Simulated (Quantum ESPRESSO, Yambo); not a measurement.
HfS2 (1T monolayer), treated twice.

The cell holds 3 atoms: 1 Hf and 2 S. Its edges and angles: a = 3.650 Å, b = 3.650 Å, c = 16.000 Å, α = 90.0°, β = 90.0°, γ = 120.0°. Vacuum lies along c.

```xyz
3
Lattice="3.6503 0.0000 0.0000 -1.8252 3.1613 0.0000 0.0000 0.0000 16.0000" Properties=species:S:1:pos:R:3
Hf    0.0000    0.0000    8.0000
S     0.0000    2.1075    9.4452
S     1.8252    1.0538    6.5548
```

The structure was relaxed with PBE. The runs that relaxed it are not among those shown. Spin-orbit coupling is left out unless a run names it.

The first (Yambo, G0W0 on PBE, norm-conserving files, 6×6×1 mesh, 126 bands, screening to 129.3 eV, Godby-Needs plasmon pole) moved the gap on the mesh from 1.33 eV to 2.98 eV.

**Question.** What gap does the second give (Yambo, G0W0 on PBE, norm-conserving files, 6×6×1 mesh, 257 bands, screening to 163.3 eV, Godby-Needs plasmon pole)?

2.97 eV, that is −0.004 eV from the first. More bands and a higher cutoff deepen the correlation part, unequally for the two edges.

In the G0W0 run levels were corrected at 2 k points alone, so a gap called «on the mesh» is the least over those, and an edge elsewhere would be missed.

The many-body steps are scalar-relativistic: spin-orbit coupling is not in them.

Wall times in the study that this comes from, which may hold more runs than are used here (PBE, HfS2, 3 atoms, cutoff 50 Ry), all on 8 MPI ranks of Intel Xeon Platinum 8488C (Sapphire Rapids), shared host:

| program | run | k-mesh | bands | wall time |
| --- | --- | --- | --- | --- |
| Quantum ESPRESSO's pw.x | SCF | 9×9×1 | – | 8.7 s |
| Quantum ESPRESSO's pw.x | states at fixed density | 6×6×1 | 257 | 20 s |

Each time is that of one step. Some steps read the files of earlier runs, which need not all be listed here.

[Paths, hosts, dates, memory and timing lines, banners, echoed tables and standing remarks are left out of the program output.]

[Logs are printed without paths, hosts, clocks, repeated set-up lines and the standing remarks that a program may print on its own settings, such as how far it seeks lower states.]

[Runs of the session that timed out or met a known fault of the program may be left out.]

[Hosts, paths, dates, database ids (printed as entryN), source tags and the programs' standing remarks are cut or masked in the printed files.]

[This study's Quantum ESPRESSO runs used version 7.5.]
